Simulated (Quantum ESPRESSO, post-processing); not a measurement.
# SrCl2 (fluorite type): gap and tunnelling decay against the lattice constant, part 2 of 2

Wanted: energy, gap and decay constants of SrCl2 (fluorite type) over a range of lattice constants.

Quantum ESPRESSO 7.5; plane-wave DFT, PBE, GBRV ultrasoft pseudopotentials.

So far. Step 6 (Ground state, a = 7.021 Å): The run needed 9 iterations to bring the estimated error under 1e-09 Ry.

The structure was built from a prototype and need not be the compound's stable phase.

## (9) Complex band structure, a = 7.231 Å (continued)

K across = (0, 0) in the cell's reciprocal vectors; values within 0.0025 1/Å of each other count once, columns are sorted by size at each energy, a dash where no further value was kept. Im kz of the slowest decaying states against energy, zero at the highest filled level of the SCF mesh:

| energy (eV) | decay 1 (Å⁻¹) | decay 2 (Å⁻¹) | decay 3 (Å⁻¹) |
| --- | --- | --- | --- |
| -1.12 | 0.517 | 0.694 | 1.1 |
| -0.84 | 0.522 | 0.654 | 1.08 |
| -0.56 | 0.458 | 0.566 | 1.06 |
| -0.28 | 0.042 | 0.11 | 1.04 |
| 0.00 | 0.021 | 0.168 | 0.555 |
| 0.28 | 0.184 | 0.224 | 0.652 |
| 0.56 | 0.249 | 0.262 | 0.709 |
| 0.84 | 0.289 | 0.293 | 0.748 |
| 1.40 | 0.323 | 0.349 | 0.797 |
| 1.68 | 0.332 | 0.367 | 0.812 |
| 1.96 | 0.338 | 0.382 | 0.823 |
| 2.24 | 0.34 | 0.392 | 0.817 |
| 2.52 | 0.339 | 0.399 | 0.786 |
| 2.80 | 0.335 | 0.404 | 0.754 |
| 3.08 | 0.326 | 0.405 | 0.719 |
| 3.36 | 0.314 | 0.405 | 0.682 |
| 3.64 | 0.298 | 0.402 | 0.643 |
| 3.92 | 0.275 | 0.396 | 0.599 |
| 4.20 | 0.244 | 0.389 | 0.551 |
| 4.48 | 0.201 | 0.378 | 0.497 |
| 4.76 | 0.13 | 0.365 | 0.432 |
| 5.04 | 0.349 | 0.352 | 0.457 |
| 5.60 | 0.304 | 0.332 | 0.424 |
| 5.88 | 0.237 | 0.273 | 0.285 |
| 6.16 | 0.085 | 0.232 | 0.649 |
| 6.44 | 0.174 | 0.184 | 0.61 |
| 6.72 | 0.059 | 0.23 | 0.563 |
| 7.00 | 0.247 | 0.505 | 1.17 |
| 7.28 | 0.25 | 0.428 | 1.16 |
| 7.56 | 0.165 | 0.241 | 0.297 |

## (10) Self-consistent run, a = 7.442 Å

Input file a4.scf.in:

```
&control
  prefix = 'a4.scf'
  outdir = './out'
  pseudo_dir = './pseudo'
  calculation = 'scf'
  tprnfor = .true.
/
&system
  ibrav = 0
  nat = 6
  ntyp = 2
  ecutwfc = 40
  ecutrho = 200
  occupations = 'fixed'
  nbnd = 28
/
&electrons
  conv_thr = 1e-09
  mixing_beta = 0.6
  electron_maxstep = 120
/
ATOMIC_SPECIES
  Sr  87.6200  sr_pbe_v1.uspp.F.UPF
  Cl  35.4500  cl_pbe_v1.4.uspp.F.UPF
CELL_PARAMETERS angstrom
  5.26228866559029 0.00000000000000 0.00000000000000
  0.00000000000000 5.26228866559029 0.00000000000000
  0.00000000000000 0.00000000000000 7.44200000000000
ATOMIC_POSITIONS crystal
  Sr  0.000000000000 0.000000000000 0.000000000000
  Cl  0.500000000000 0.000000000000 0.250000000000
  Cl  0.000000000000 0.500000000000 0.250000000000
  Sr  0.500000000000 0.500000000000 0.500000000000
  Cl  0.500000000000 0.000000000000 0.750000000000
  Cl  0.000000000000 0.500000000000 0.750000000000
K_POINTS automatic
  6 6 4 0 0 0
```

Started as:

```console
> OMP_NUM_THREADS=1 mpirun -n 4 pw.x -nk 4 -in a4.scf.in > a4.scf.out
```

Run time: 20 s. Hardware: 4 MPI ranks of Intel Xeon 6975P-C (Granite Rapids), shared host; peak memory 0.62 GiB.

Read from the output:

| Item | Value |
| --- | --- |
| free energy | -3735.1379 eV |
| valence top, on the run's zero | 1.512 eV |
| conduction bottom, on the run's zero | 6.137 eV |
| gap by band count | 4.625 eV |

## (11) Complex band structure, a = 7.442 Å

Input file a4.cbs.in:

```
&inputcond
  outdir = './out'
  prefixl = 'a4.scf'
  band_file = 'a4.cbs'
  ikind = 0
  ewind = 4.0
  epsproj = 1e-05
  nz1 = 7
  energy0 = 7.56
  denergy = -0.28
/
3
  0.00000000 0.00000000 1.00000000
  0.50000000 0.00000000 1.00000000
  0.50000000 0.50000000 1.00000000
32
```

Started as:

```console
> OMP_NUM_THREADS=1 mpirun -n 4 pwcond.x -in a4.cbs.in > a4.cbs.out
```

Elapsed: 9.7 min, on 4 MPI ranks; peak memory 0.66 GiB.

Read from the output:

```
peak of the smallest κ at the zone centre : 0.341 Å⁻¹
energy of the peak at the zone centre     : 1.96 eV
peak of the smallest κ at (1/2, 0)        : 0.443 Å⁻¹
peak of the smallest κ at (1/2, 1/2)      : 0.515 Å⁻¹
```

K across = (0, 0) in the cell's reciprocal vectors; values within 0.0025 1/Å of each other count once, columns are sorted by size at each energy, a dash where no further value was kept. The Im kz of the slowest decaying states by energy, zero at the highest filled level of the SCF mesh:

| energy (eV) | decay 1 (Å⁻¹) | decay 2 (Å⁻¹) | decay 3 (Å⁻¹) |
| --- | --- | --- | --- |
| -1.12 | 0.525 | 0.683 | 1.11 |
| -0.84 | 0.56 | 0.663 | 1.09 |
| -0.28 | 0.123 | 0.247 | 1.05 |
| 0.00 | 0.022 | 0.167 | 0.572 |
| 0.56 | 0.261 | 0.267 | 0.737 |
| 0.84 | 0.294 | 0.305 | 0.777 |
| 1.40 | 0.327 | 0.362 | 0.826 |
| 1.68 | 0.336 | 0.38 | 0.841 |
| 2.24 | 0.341 | 0.404 | 0.826 |
| 2.52 | 0.337 | 0.41 | 0.795 |
| 3.08 | 0.318 | 0.414 | 0.727 |
| 3.36 | 0.301 | 0.413 | 0.69 |
| 3.92 | 0.245 | 0.401 | 0.605 |
| 4.20 | 0.198 | 0.392 | 0.556 |
| 4.76 | 0.363 | 0.434 | 0.508 |
| 5.04 | 0.344 | 0.351 | 0.459 |
| 5.60 | 0.288 | 0.334 | 0.409 |
| 5.88 | 0.069 | 0.227 | 0.247 |
| 6.44 | 0.082 | 0.222 | 0.594 |
| 6.72 | 0.254 | 0.536 | 1.15 |
| 7.28 | 0.182 | 0.26 | 0.32 |
| 7.56 | 0.243 | 0.252 | 0.451 |

## (12) The series side by side

Energy, gap and decay by lattice constant:

| a (Å) | energy over the lowest (eV a cell) | gap on the mesh (eV) | slowest κ at mid-gap (1/Å) | at k across | peak of κ at the zone centre (1/Å) |
| --- | --- | --- | --- | --- | --- |
| 6.600 | 0.807 | 5.37 | 0.328 | the zone centre | 0.328 |
| 6.810 | 0.197 | 5.47 | 0.334 | the zone centre | 0.335 |
| 7.021 | 0.000 | 5.27 | 0.337 | the zone centre | 0.338 |
| 7.231 | 0.109 | 4.94 | 0.339 | the zone centre | 0.340 |
| 7.442 | 0.441 | 4.62 | 0.340 | the zone centre | 0.341 |

## (13) Worked from the printed numbers

Through 10 Å of barrier T ∝ exp(−2κd) is exp(−20 × 0.328) = 0.0014 at a = 6.600 Å and exp(−20 × 0.340) = 0.0011 at 7.442 Å, interfaces aside.

## (14) Results

| Property | Result |
| --- | --- |
| lattice constant of least energy | 7.040 Å |
| at a = 6.600 Å: gap, slowest decay at mid-gap | 5.37 eV, 0.328 1/Å |
| at a = 6.810 Å: gap, slowest decay at mid-gap | 5.47 eV, 0.334 1/Å |
| at a = 7.021 Å: gap, slowest decay at mid-gap | 5.27 eV, 0.337 1/Å |
| at a = 7.231 Å: gap, slowest decay at mid-gap | 4.94 eV, 0.339 1/Å |
| at a = 7.442 Å: gap, slowest decay at mid-gap | 4.62 eV, 0.340 1/Å |

**Reading.** At a = 7.021 Å, the point nearest the energy minimum, the gap is 5.27 eV and the slowest state decays with κ = 0.337 1/Å at mid-gap (PBE, GBRV ultrasoft). A third-order Birch-Murnaghan fit puts the least energy at a = 7.040 Å. As the lattice grows from 6.60 to 7.44 Å the gap changes direction (5.37 to 4.62 eV) and the slowest decay at mid-gap rises (0.328 to 0.340 1/Å). Of the three points across the current, the slowest decay belongs to the zone centre throughout. In a two-band model κ at mid-gap is 0.5123 √(m* E_g/4) with m* in electron masses; the values here ask for m* of 0.31 to 0.38, while κ/E_g runs from 0.061 to 0.074 1/(Å eV). κ at mid-gap is interpolated between grid points. Where the gap is indirect this mass is a fitting number, not a band mass. The structure type is imposed. Only three points across the current were solved, and the gap is that of the SCF mesh. A semilocal gap is too small, and so are decay constants deep inside it. Spin-orbit coupling is left out; depending on the atoms that carry the levels of interest, it can split and shift them by tens to hundreds of meV.

[Logs are printed without paths, hosts, clocks, repeated set-up lines and the standing remarks that a program may print on its own settings, such as how far it seeks lower states.]

[Hosts, paths, dates, database ids (printed as entryN), source tags and the programs' standing remarks are cut or masked in the printed files.]

[Maps of the electrostatic potential energy from the unnamed code leave out the sawtooth potential of an applied field or a dipole correction, so their vacuum need not be flat; planar profiles and work functions include it.]
